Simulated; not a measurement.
```cif
data_kf
_symmetry_space_group_name_H-M 'P 1'
_symmetry_Int_Tables_number 1
_cell_length_a 3.5822
_cell_length_b 3.5822
_cell_length_c 29.1500
_cell_angle_alpha 90.000
_cell_angle_beta 90.000
_cell_angle_gamma 90.000
_cell_volume 374.05
loop_
_atom_site_label
_atom_site_type_symbol
_atom_site_fract_x
_atom_site_fract_y
_atom_site_fract_z
_atom_site_occupancy
F1 F 0.50000 0.50000 0.22628 1
F2 F 0.00000 0.00000 0.31145 1
K3 K 0.00000 0.00000 0.22421 1
K4 K 0.50000 0.50000 0.31352 1
_calc_subject 'KF(001) slab, 2 layers: the cell at rest'
_calc_method 'DFT LDA, scalar-relativistic, plane waves, PAW; PAW set soft_1'
_calc_program 'unnamed code'
_calc_settings_of_one_run 'cutoff 420 eV, 8×8×1 k-mesh, fixed occupations, PAW set soft 1'
_calc_cost '3 runs, 8.3 s in all on 8 threads of AMD EPYC 9B45 (Zen 5), shared host (the runs of this entry)'
_calc_notes 'Values taken over the cell’s volume include its vacuum. The program’s warnings: xc potential rough in thin density. The PAW files were made for PBE and serve the other functionals too. The starting cell was built on a prototype and not taken from a measurement.'
_calc_space_group_after_relaxation_within_0p01_a 'P4/nmm'
_calc_lattice_constant_a '3.582 Å'
_calc_lattice_constant_b '3.582 Å'
_calc_area_per_atom '3.21 Å²'
_calc_gap_on_the_k_mesh '5.48 eV'
```

[Logs are printed without paths, hosts, clocks, repeated set-up lines and the standing remarks that a program may print on its own settings, such as how far it seeks lower states.]

[Hosts, paths, dates, database ids (printed as entryN), source tags and the programs' standing remarks are cut or masked in the printed files.]
